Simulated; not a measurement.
**Au(100) / 5 layers LiH / Au(100): current against voltage**

Aim: the current through Au(100) / 5 layers LiH / Au(100) against voltage, with the density solved under bias.

Program: an electronic-structure code. Level of theory: plane-wave DFT, PBE+D3(BJ), PAW files; relaxation of a short slab with its lowest layers held; PAW set soft_1, in the first sound run; inputs show where later runs differ. Results are calculated unless marked as measured.

### Step 1. Starting point

The cell holds 18 atoms: 8 Au, 5 H and 5 Li. Its edges and angles: a = 2.884 Å, b = 2.884 Å, c = 41.210 Å, α = 90.0°, β = 90.0°, γ = 90.0°. It derives from LiH and Au. Vacuum lies along c.

### Step 2. Relaxation of a short slab

The distances at the junction aren't known in advance. A short slab of four layers a side finds them cheaply; its lowest layers are held. D3(BJ) dispersion is added in case the barrier binds weakly; it also acts between the metal's atoms, where it tends to overbind.

Contents of input.yaml:

```yaml
crystal:
  lattice:
    - [2.8837582304, 0.0, 0.0]
    - [0.0, 2.8837582304, 0.0]
    - [0.0, 0.0, 41.2102610648]
  atoms:
    - { symbol: Au, position: [0.5, 0.5, 0.1455948069] }
    - { symbol: Au, position: [0.0, 0.0, 0.1950758086] }
    - { symbol: Au, position: [0.5, 0.5, 0.2445568104] }
    - { symbol: Au, position: [0.0, 0.0, 0.2940378121] }
    - { symbol: H, position: [0.0, 0.0, 0.3644086354] }
    - { symbol: Li, position: [0.5, 0.5, 0.3644086354] }
    - { symbol: H, position: [0.5, 0.5, 0.4140049669] }
    - { symbol: Li, position: [0.0, 0.0, 0.4140049669] }
    - { symbol: H, position: [0.0, 0.0, 0.4636012983] }
    - { symbol: Li, position: [0.5, 0.5, 0.4636012983] }
    - { symbol: H, position: [0.5, 0.5, 0.5131976297] }
    - { symbol: Li, position: [0.0, 0.0, 0.5131976297] }
    - { symbol: H, position: [0.0, 0.0, 0.5627939612] }
    - { symbol: Li, position: [0.5, 0.5, 0.5627939612] }
    - { symbol: Au, position: [0.0, 0.0, 0.6331647845] }
    - { symbol: Au, position: [0.5, 0.5, 0.6826457862] }
    - { symbol: Au, position: [0.0, 0.0, 0.732126788] }
    - { symbol: Au, position: [0.5, 0.5, 0.7816077897] }
kpoints:
  mp_grid: { grid: [9, 9, 1] }
hamiltonian:
  xc: pbe
  dispersion: d3bj
  pseudopotentials: { kind: paw, paw: { folder: soft_1 } }
scf:
  occupations: { method: fermi_dirac, width: 0.1 }
relax:
  f_tol: 0.03
  max_steps: 80
  constraints: [{ sites: [0, 1] }]
output:
  write_potential: true
  write_density: true
  volumetric_format: npy
```

Command:

```
> dft run input.yaml --threads 4 --pin off --max-ram 15360MiB --backend cpu --events-out ev --progress --plain --runs-dir out
```

Numbers of over 12 decimals in the logs are rounded to 6 here.

The log of the run:

```text
Warning: crystal.symmetry: narrowed to the stabiliser of the relax constraints — unitary ops 16 → 8; lowered at sites 0, 1, 16, 17 (the operations that carried what is held of a site onto what its image site leaves free; the constrained walk keeps no symmetry that its constraints do not admit)
Engine: dft, x86_64-unknown-linux-gnu
Pseudopotentials: kind: paw
Pseudopotential: Au, paw, valence charge 19, recommended cutoff 420 eV (normal), soft_1/Au.paw
Pseudopotential: H, paw, valence charge 1, recommended cutoff 420 eV (normal), soft_1/H.paw
Pseudopotential: Li, paw, valence charge 3, recommended cutoff 420 eV (normal), soft_1/Li.paw
Functional definition: PBE
  parameter kappa = 0.804
  parameter beta = 0.066725
  exchange = pbe_x(kappa = kappa, mu = beta*pi^2/3)
  correlation = pbe_c(beta = beta)
Crystal: 18 atoms, lattice volume = 342.707 Å³
Basis set: ecut = 420 eV, 6653 PW (Γ), exchange–correlation on 40×40×576 points (8 copies of the dense FFT grid, shifted against one another)
Bands: 104, of which v1, the nominal top of the filled ones, is band 86 counted from 1 (85 counted from 0)
Symmetry: 8 space group operations
k-points: 15 of 81
Non-local potential: Au, projectors of the file, l = 0: 3, l = 1: 2, l = 2: 2, l = 3: 1
Non-local potential: H, projectors of the file, l = 0: 2, l = 1: 1
Non-local potential: Li, projectors of the file, l = 0: 3, l = 1: 2, l = 2: 1
PAW form: soft (Blöchl's): semilocal exchange-correlation on the pseudo side does not see the compensation charge
PAW one-centre angular grid: Au, 590 points (default); XC on 64 Gauss nodes
PAW one-centre angular grid: H, 110 points (default); XC on 64 Gauss nodes
PAW one-centre angular grid: Li, 110 points (default); XC on 96 Gauss nodes
Initial density: superposition of atomic densities (neutral atoms: chi_scale 0, normalization atom)
Initial wavefunctions: pseudopotential atomic-orbital guess
Functional: x = pbe(κ = 0.804, μ = 0.219515), c = pbe(β = 0.066725)
SCF iter   1: F=—  HF=-106329.755625 eV  |F-HF|=—  |Δ(HF+E_count)|=         —  Δρ=7.92e-2  dr2=5.62e2  ethr=3.10e-3  ⟨swp⟩=10.5  Hψ=7503  notcnv=0  defer=24
preconditioner: auto → LDOS  [metal: Δε(μ)=0.092 eV  Ē_g=6.489 eV  σ=0.100 eV  W_gap=0.21  n_scr=90 (ndim 8)  ℏωp=19.9 eV  f_vac=0.289  D(μ)=9.14/eV (n_scr^D=40)  β→1.0]
SCF iter   2: F=—  HF=-106322.652637 eV  |F-HF|=—  |Δ(HF+E_count)|=    7.10e0  Δρ=3.08e-2  dr2=2.38e1  ethr=3.10e-3  ⟨swp⟩=3.2  Hψ=3328  notcnv=0  defer=59
SCF iter   3: F=—  HF=-106322.267602 eV  |F-HF|=—  |Δ(HF+E_count)|=   3.85e-1  Δρ=3.56e-2  dr2=9.66e0  ethr=3.10e-3  ⟨swp⟩=2.7  Hψ=3346  notcnv=0  defer=81
SCF iter   4: F=—  HF=-106320.948938 eV  |F-HF|=—  |Δ(HF+E_count)|=    1.32e0  Δρ=4.21e-3  dr2=4.15e0  ethr=3.10e-3  ⟨swp⟩=2.1  Hψ=2745  notcnv=0  defer=81
SCF iter   5: F=—  HF=-106320.810269 eV  |F-HF|=—  |Δ(HF+E_count)|=   1.39e-1  Δρ=2.88e-3  dr2=2.34e0  ethr=2.41e-3  ⟨swp⟩=2.1  Hψ=1529  notcnv=0  defer=82
SCF iter   6: F=—  HF=-106320.642958 eV  |F-HF|=—  |Δ(HF+E_count)|=   1.67e-1  Δρ=2.73e-3  dr2=1.13e0  ethr=1.36e-3  ⟨swp⟩=2.1  Hψ=1872  notcnv=0  defer=76
SCF iter   7: F=—  HF=-106320.568551 eV  |F-HF|=—  |Δ(HF+E_count)|=   7.44e-2  Δρ=1.34e-3  dr2=4.46e-1  ethr=6.59e-4  ⟨swp⟩=2.1  Hψ=1727  notcnv=0  defer=85
SCF iter   8: F=—  HF=-106320.517145 eV  |F-HF|=—  |Δ(HF+E_count)|=   5.14e-2  Δρ=5.27e-4  dr2=2.61e-2  ethr=2.59e-4  ⟨swp⟩=1.9  Hψ=1904  notcnv=0  defer=99
SCF iter   9: F=—  HF=-106320.513472 eV  |F-HF|=—  |Δ(HF+E_count)|=   3.67e-3  Δρ=2.85e-4  dr2=1.99e-3  ethr=1.52e-5  ⟨swp⟩=1.9  Hψ=2263  notcnv=0  defer=102
SCF iter  10: F=—  HF=-106320.513293 eV  |F-HF|=—  |Δ(HF+E_count)|=   1.79e-4  Δρ=1.36e-4  dr2=2.22e-4  ethr=1.16e-6  ⟨swp⟩=1.9  Hψ=2086  notcnv=0  defer=103
SCF iter  11: F=-106320.513256 eV  HF=-106320.513260 eV  |F-HF|=3.88e-6  |Δ(HF+E_count)|=   3.27e-5  Δρ=2.73e-5  dr2=5.88e-6  ethr=1.31e-8  ⟨swp⟩=10.6  Hψ=13390  notcnv=0
SCF 1 converged in 11 iterations: F = -106320.513256 eV  dr2 = 5.88e-6
  greatest PAW one-centre occupation: 1.000 electrons in one spin orbital (limit 2), on the Au atom at site 3 (counted from 0), in its partial waves of l = 0
relax step   1: F+E_penalty+E_count = -106320.51325623 eV  Δ(F+E_penalty+E_count) = +0.000e0 eV  max|allowed force component| = 5.391e-1 eV/Å  Δτ_max = 0.0000 Å  (11 SCF iters, dr2 threshold 2.25e-5 eV, accepted)
Initial density: handed on by an earlier stage of this run
Initial wavefunctions: those handed on with the density
iter 1 solved again at ethr=9.92e-5 eV; its pass at ethr=3.10e-3 eV (dr2=1.71e-1 eV) is discarded
SCF iter   1: F=—  HF=-106320.711598 eV  |F-HF|=—  |Δ(HF+E_count)|=         —  Δρ=5.41e-3  dr2=1.84e-1  ethr=9.92e-5  ⟨swp⟩=1.5  Hψ=5632  notcnv=0  defer=110
preconditioner: auto → LDOS  [metal: Δε(μ)=0.032 eV  Ē_g=8.452 eV  σ=0.100 eV  W_gap=0.08  n_scr=90 (ndim 8)  ℏωp=19.9 eV  f_vac=0.286  D(μ)=2.80/eV (n_scr^D=14)  β→1.0]
SCF iter   2: F=—  HF=-106320.704713 eV  |F-HF|=—  |Δ(HF+E_count)|=   6.89e-3  Δρ=3.42e-3  dr2=9.68e-2  ethr=9.92e-5  ⟨swp⟩=2.0  Hψ=2584  notcnv=0  defer=110
SCF iter   3: F=—  HF=-106320.683237 eV  |F-HF|=—  |Δ(HF+E_count)|=   2.15e-2  Δρ=9.82e-4  dr2=7.61e-3  ethr=5.63e-5  ⟨swp⟩=2.1  Hψ=2672  notcnv=0  defer=112
SCF iter   4: F=—  HF=-106320.681923 eV  |F-HF|=—  |Δ(HF+E_count)|=   1.31e-3  Δρ=2.52e-4  dr2=3.15e-4  ethr=4.42e-6  ⟨swp⟩=2.1  Hψ=2305  notcnv=0  defer=113
SCF iter   5: F=-106320.681858 eV  HF=-106320.681861 eV  |F-HF|=3.06e-6  |Δ(HF+E_count)|=   6.13e-5  Δρ=5.12e-5  dr2=1.59e-5  ethr=1.06e-8  ⟨swp⟩=10.6  Hψ=13724  notcnv=0
SCF 2 converged in 5 iterations: F = -106320.681858 eV  dr2 = 1.59e-5
  greatest PAW one-centre occupation: 1.000 electrons in one spin orbital (limit 2), on the Au atom at site 2 (counted from 0), in its partial waves of l = 0
relax step   2: F+E_penalty+E_count = -106320.68185827 eV  Δ(F+E_penalty+E_count) = -1.686e-1 eV  max|allowed force component| = 1.814e-1 eV/Å  Δτ_max = 0.1947 Å  (5 SCF iters, dr2 threshold 1.82e-5 eV, accepted)
SCF iter   1: F=—  HF=-106320.894453 eV  |F-HF|=—  |Δ(HF+E_count)|=         —  Δρ=7.17e-3  dr2=5.43e-1  ethr=1.64e-3  ⟨swp⟩=4.7  Hψ=4488  notcnv=0  defer=91
preconditioner: auto → LDOS  [metal: Δε(μ)=0.049 eV  Ē_g=8.414 eV  σ=0.100 eV  W_gap=0.12  n_scr=90 (ndim 8)  ℏωp=19.9 eV  f_vac=0.289  D(μ)=2.81/eV (n_scr^D=14)  β→1.0]
SCF iter   2: F=—  HF=-106320.847794 eV  |F-HF|=—  |Δ(HF+E_count)|=   4.67e-2  Δρ=3.86e-3  dr2=7.89e-2  ethr=3.16e-4  ⟨swp⟩=2.0  Hψ=2692  notcnv=0  defer=111
SCF iter   3: F=—  HF=-106320.828852 eV  |F-HF|=—  |Δ(HF+E_count)|=   1.89e-2  Δρ=1.68e-3  dr2=1.81e-2  ethr=4.59e-5  ⟨swp⟩=2.0  Hψ=2731  notcnv=0  defer=111
[...]
relax step  10: F+E_penalty+E_count = -106321.40050503 eV  Δ(F+E_penalty+E_count) = -5.988e-2 eV  max|allowed force component| = 1.308e-1 eV/Å  Δτ_max = 0.1958 Å  (7 SCF iters, dr2 threshold 7.34e-6 eV, accepted)
relax step  11: F+E_penalty+E_count = -106321.46676755 eV  Δ(F+E_penalty+E_count) = -6.626e-2 eV  max|allowed force component| = 8.883e-2 eV/Å  Δτ_max = 0.1939 Å  (7 SCF iters, dr2 threshold 1.46e-5 eV, accepted)
relax step  12: F+E_penalty+E_count = -106321.52297278 eV  Δ(F+E_penalty+E_count) = -5.621e-2 eV  max|allowed force component| = 7.075e-2 eV/Å  Δτ_max = 0.1943 Å  (8 SCF iters, dr2 threshold 3.64e-6 eV, accepted)
relax step  13: F+E_penalty+E_count = -106321.56723211 eV  Δ(F+E_penalty+E_count) = -4.426e-2 eV  max|allowed force component| = 8.038e-2 eV/Å  Δτ_max = 0.1961 Å  (8 SCF iters, dr2 threshold 2.31e-6 eV, accepted)
relax step  14: F+E_penalty+E_count = -106321.59307617 eV  Δ(F+E_penalty+E_count) = -2.584e-2 eV  max|allowed force component| = 1.345e-1 eV/Å  Δτ_max = 0.1931 Å  (8 SCF iters, dr2 threshold 4.10e-6 eV, accepted)
relax step  15: F+E_penalty+E_count = -106321.61673866 eV  Δ(F+E_penalty+E_count) = -2.366e-2 eV  max|allowed force component| = 5.979e-2 eV/Å  Δτ_max = 0.1944 Å  (6 SCF iters, dr2 threshold 1.81e-5 eV, accepted)
relax step  16: F+E_penalty+E_count = -106321.61862094 eV  Δ(F+E_penalty+E_count) = -1.882e-3 eV  max|allowed force component| = 1.685e-1 eV/Å  Δτ_max = 0.1942 Å  (8 SCF iters, accepted)
relax step  17: F+E_penalty+E_count = -106321.62312703 eV  Δ(F+E_penalty+E_count) = -4.506e-3 eV  max|allowed force component| = 4.901e-2 eV/Å  Δτ_max = 0.1155 Å  (7 SCF iters, dr2 threshold 5.60e-6 eV, accepted)
SCF iter   1: F=—  HF=-106321.635280 eV  |F-HF|=—  |Δ(HF+E_count)|=         —  Δρ=3.22e-3  dr2=4.26e-2  ethr=3.06e-4  ⟨swp⟩=4.3  Hψ=3390  notcnv=0  defer=104
preconditioner: auto → LDOS  [metal: Δε(μ)=0.075 eV  Ē_g=8.543 eV  σ=0.100 eV  W_gap=0.19  n_scr=90 (ndim 8)  ℏωp=19.9 eV  f_vac=0.346  D(μ)=2.86/eV (n_scr^D=16)  β→1.0]
SCF iter   2: F=—  HF=-106321.631840 eV  |F-HF|=—  |Δ(HF+E_count)|=   3.44e-3  Δρ=1.96e-3  dr2=3.40e-2  ethr=2.47e-5  ⟨swp⟩=2.8  Hψ=3135  notcnv=0  defer=103
SCF iter   3: F=—  HF=-106321.624883 eV  |F-HF|=—  |Δ(HF+E_count)|=   6.96e-3  Δρ=4.67e-4  dr2=1.50e-3  ethr=1.97e-5  ⟨swp⟩=2.0  Hψ=2642  notcnv=0  defer=103
SCF iter   4: F=—  HF=-106321.624620 eV  |F-HF|=—  |Δ(HF+E_count)|=   2.62e-4  Δρ=1.44e-4  dr2=2.33e-4  ethr=8.72e-7  ⟨swp⟩=3.0  Hψ=3175  notcnv=0  defer=103
SCF iter   5: F=—  HF=-106321.624597 eV  |F-HF|=—  |Δ(HF+E_count)|=   2.28e-5  Δρ=4.84e-5  dr2=3.10e-5  ethr=1.35e-7  ⟨swp⟩=2.1  Hψ=2164  notcnv=0  defer=103
SCF iter   6: F=—  HF=-106321.624601 eV  |F-HF|=—  |Δ(HF+E_count)|=   3.99e-6  Δρ=1.14e-5  dr2=1.63e-6  ethr=1.80e-8  ⟨swp⟩=2.1  Hψ=2276  notcnv=0  defer=105
SCF iter   7: F=—  HF=-106321.624601 eV  |F-HF|=—  |Δ(HF+E_count)|=   3.81e-8  Δρ=4.45e-6  dr2=2.65e-7  ethr=9.47e-10  ⟨swp⟩=2.1  Hψ=2185  notcnv=0  defer=105
SCF iter   8: F=-106321.624602 eV  HF=-106321.624602 eV  |F-HF|=3.74e-9  |Δ(HF+E_count)|=   1.69e-7  Δρ=1.12e-6  dr2=8.17e-9  ethr=5.81e-11  ⟨swp⟩=9.5  Hψ=10325  notcnv=0
SCF 18 converged in 8 iterations: F = -106321.624602 eV  dr2 = 8.17e-9
relax step  18: F+E_penalty+E_count = -106321.62460158 eV  Δ(F+E_penalty+E_count) = -1.475e-3 eV  max|allowed force component| = 1.350e-2 eV/Å  Δτ_max = 0.0661 Å  (8 SCF iters, accepted)
NSCF: frozen V_eff on 15 k-points
the band table was solved once a step of the walk had ended and its energy, with any forces and stress, was formed, with the checks that follow a solve (8053 applications of the Hamiltonian). They found nothing against the state; the energy, forces and stress were not computed again (output.eigenvalues in the input reference)
WARN: The input density's exchange-correlation potential varies sharply where the density is thin. Do not read a vacuum level from v_tot or v_xc, or from such a field of the output density. On a cell that repeats whose density bears no net charge and no dipole along the vacuum's axis use v_es (v_loc + v_h of the components); under efield.dipole_correction with no amplitude use v_es + v_field, which holds any external [...]
SCF converged after 8 iterations
Free energy (F): -106321.624602 eV
Harris-Foulkes:  -106321.624602 eV  (|F-HF|=3.74e-9)
Internal energy: -106321.532654 eV  (E = F + TS)
E sigma→0 (E₀):  -106321.578628 eV
Entropy (-TS):   -0.091947 eV (-5.108 meV/atom)
Fermi energy:    7.010907 eV
--- Per-component energies (eV) ---
  E_band       = -4083.372580
  E_kinetic    = 4776.646610
  E_local      = -236082.681106  (includes V_loc(G=0)·N_el)
  E_nonlocal   = 688.869116
  E_hartree    = 116002.519121
  E_xc         = -1813.394509
  E_vxc        = -2209.232949  (∫ρ·V_xc dr)
  E_paw        = -77976.912326  (= ΣΔE_a)
  E_vpaw       = -3262.034738  (= ΣTr[D̂ρ^β])
  E_aug_tail   = 0.010259  (compensation charges beyond the density's cutoff)
  E_ewald      = 88089.577282
  E_disp       = -6.167101  (pairwise vdW)
  E_smearing   = -0.091947  (= −TS)
  E_closure    = 0.000000  (closes the sum)
  Σ components = -106321.624602   (vs F -106321.624602, Δ=0.00e0)
--- Forces (eV/Å), atoms counted from 1 ---
  atom   1  Au    -0.00000000     0.00000000    -0.13103751
  atom   2  Au    -0.00000000     0.00000000     0.13054479
  atom   3  Au     0.00000000     0.00000000     0.00996958
  atom   4  Au     0.00000000     0.00000000    -0.01349930
  atom   5  H      0.00000000     0.00000000     0.00172224
  atom   6  Li    -0.00000000     0.00000000     0.00478467
  atom   7  H      0.00000000     0.00000000     0.00152811
  atom   8  Li     0.00000000     0.00000000    -0.00540408
  atom   9  H      0.00000000     0.00000000    -0.00735820
  atom  10  Li     0.00000000     0.00000000     0.00381725
  atom  11  H      0.00000000     0.00000000     0.00426920
  atom  12  Li     0.00000000     0.00000000    -0.00109451
  atom  13  H      0.00000000     0.00000000    -0.00015853
  atom  14  Li    -0.00000000     0.00000000     0.00458591
  atom  15  Au    -0.00000000     0.00000000     0.00722865
  atom  16  Au    -0.00000000     0.00000000    -0.00347242
  atom  17  Au    -0.00000000     0.00000000    -0.00604817
  atom  18  Au    -0.00000000     0.00000000    -0.00033478
  max |Σ_I F_I| component: 4.29e-5 eV/Å
--- Band table (eV; the first three rows and the last of 15) ---
  k-point 0: bands = [... 82 lower, 5.1499, 5.1499, 5.1558, 5.1558, 5.1655, 5.1834, 6.9648, 7.3520, ... 14 higher]
  k-point 1: bands = [... 82 lower, 5.0286, 5.0409, 5.2163, 5.2216, 5.3792, 5.5447, 7.3518, 7.7993, ... 14 higher]
  k-point 2: bands = [... 82 lower, 4.9171, 4.9232, 5.1946, 5.1947, 6.0812, 6.2192, 8.1891, 8.4875, ... 14 higher]
  k-point 14: bands = [... 82 lower, 7.7411, 7.8010, 7.8184, 8.3750, 8.4610, 8.9243, 9.2580, 9.6089, ... 14 higher]
--- Relaxed structure (18 steps of the walk, 18 accepted, 0 SCFs on fresh bases) ---
  F+E_penalty+E_count = -106321.62460158 eV   max|allowed force component| = 1.350e-2 eV/Å
  atoms:
    - { symbol: Au, position: [0.5, 0.5, 0.1455948069] }
    - { symbol: Au, position: [0.0, 0.0, 0.1950758086] }
    - { symbol: Au, position: [0.5, 0.5, 0.245566] }
    - { symbol: Au, position: [0, 0.0, 0.296099] }
    - { symbol: H, position: [0, 0.0, 0.341093] }
    - { symbol: Li, position: [0.5, 0.5, 0.339402] }
    - { symbol: H, position: [0.5, 0.5, 0.386890] }
    - { symbol: Li, position: [0, 0.0, 0.387775] }
    - { symbol: H, position: [0, 0.0, 0.433925] }
    - { symbol: Li, position: [0.5, 0.5, 0.433879] }
    - { symbol: H, position: [0.5, 0.5, 0.480839] }
    - { symbol: Li, position: [0, 0.0, 0.480027] }
    - { symbol: H, position: [0, 0.0, 0.526666] }
    - { symbol: Li, position: [0.5, 0.5, 0.528306] }
    - { symbol: Au, position: [0, 0.0, 0.571690] }
    - { symbol: Au, position: [0.5, 0.5, 0.622223] }
    - { symbol: Au, position: [0, 0.0, 0.672726] }
    - { symbol: Au, position: [0.5, 0.5, 0.722955] }
```

Run time: 1.9 min. Hardware: 4 threads of Intel Xeon 6975P-C (Granite Rapids), shared host; peak memory 1.2 GiB.

Step by step:

| step | energy less that of the first step (eV) | largest force component (eV/Å) |
| --- | --- | --- |
| 1 | 0.0000 | 0.5391 |
| 2 | -0.1686 | 0.1814 |
| 3 | -0.3122 | 0.1762 |
| 4 | -0.4688 | 0.2085 |
| 5 | -0.5784 | 0.3732 |
| 6 | -0.6672 | 0.1892 |
| 7 | -0.7235 | 0.1937 |
| 8 | -0.7803 | 0.1173 |
| 9 | -0.8274 | 0.1414 |
| 10 | -0.8872 | 0.1308 |
| 11 | -0.9535 | 0.0888 |
| 12 | -1.0097 | 0.0707 |
| 13 | -1.0540 | 0.0804 |
| 14 | -1.0798 | 0.1345 |
| 15 | -1.1035 | 0.0598 |
| 16 | -1.1054 | 0.1685 |
| 17 | -1.1099 | 0.0490 |
| 18 | -1.1113 | 0.0135 |

The atoms that moved most (Å):

```
atom     dx     dy      dz  length
Au15  0.000  0.000  -2.533   2.533
Au16  0.000  0.000  -2.490   2.490
Au17  0.000  0.000  -2.448   2.448
Au18  0.000  0.000  -2.417   2.417
 H13  0.000  0.000  -1.489   1.489
Li14  0.000  0.000  -1.421   1.421
Li12  0.000  0.000  -1.367   1.367
 H11  0.000  0.000  -1.334   1.334
```

This step gave:

| Quantity | Value |
| --- | --- |
| free energy | -106321.6246 eV |
| energy at zero smearing | -106321.5786 eV |
| Fermi energy | 7.011 eV |

One spacing between layers goes from 2.90 Å at the start to 1.78 Å. The largest force component on a free atom ends at 0.013 eV/Å, under the tolerance of 0.03, after 18 steps.

[end of part 1 of 2]

[Logs are printed without paths, hosts, clocks, repeated set-up lines and the standing remarks that a program may print on its own settings, such as how far it seeks lower states.]

[Hosts, paths, dates, database ids (printed as entryN), source tags and the programs' standing remarks are cut or masked in the printed files.]
